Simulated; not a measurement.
Entries from a set of simulations; values are calculated unless marked as measured.

### Hf2CO2 monolayer: phonons and vibrational spectra

The cell holds 5 atoms: 1 C, 2 Hf and 2 O. Cell: a = 3.219 Å, b = 3.219 Å, c = 32.600 Å, α = 90.0°, β = 90.0°, γ = 120.0°. Vacuum lies along c.

```
method                                                  : DFT LDA, scalar-relativistic, plane waves, PAW; PAW set soft_1
program                                                 : unnamed code
settings of one run                                     : cutoff 420 eV, 12×12×1 k-mesh, 3×3×1 q-mesh, fixed occupations, PAW set soft 1
cost                                                    : 5 runs, 30 min in all on 8 threads of Arm Neoverse V2, shared host (the runs of this entry)
notes                                                   : Values taken over the cell’s volume include its vacuum. The program’s warnings: phonon interpolation lacks quadrupole term, symmetry narrowed by fft grid and vibrations at or below zero. In a sheet or slab the interpolated bending branch near Γ is rough, since the rotational sum rule isn’t imposed. Spin-orbit coupling is left out, which can matter for the heavy elements here. The PAW files were made for PBE and serve the other functionals too. The starting cell was built on a prototype and not taken from a measurement. These are harmonic frequencies at zero temperature: [rest of the remark cut]
space group after relaxation (within 0.01 Å)            : P-3m1
area per atom                                           : 1.79 Å²
gap on the k-mesh                                       : 0.900 eV
highest optical mode at the zone centre (no LO-TO term) : 738 cm⁻¹
lowest optical zone-centre mode                         : 87.9 cm⁻¹
largest Born charge (third of the trace)                : 4.32 e
lowest mode on the q mesh (acoustic modes at Γ apart)   : 87.9 cm⁻¹
highest frequency on the path or at a solved wavevector : 738 cm⁻¹
imaginary modes on the 3×3×1 q mesh                     : none
```

No mode is imaginary at the 3 irreducible wavevectors solved, but between them the interpolated path dips to 9.2i cm⁻¹, so stability is not settled. Without the field, the optical modes at Γ span 88 to 738 cm⁻¹.

[Logs are printed without paths, hosts, clocks, repeated set-up lines and the standing remarks that a program may print on its own settings, such as how far it seeks lower states.]

[Hosts, paths, dates, database ids (printed as entryN), source tags and the programs' standing remarks are cut or masked in the printed files.]
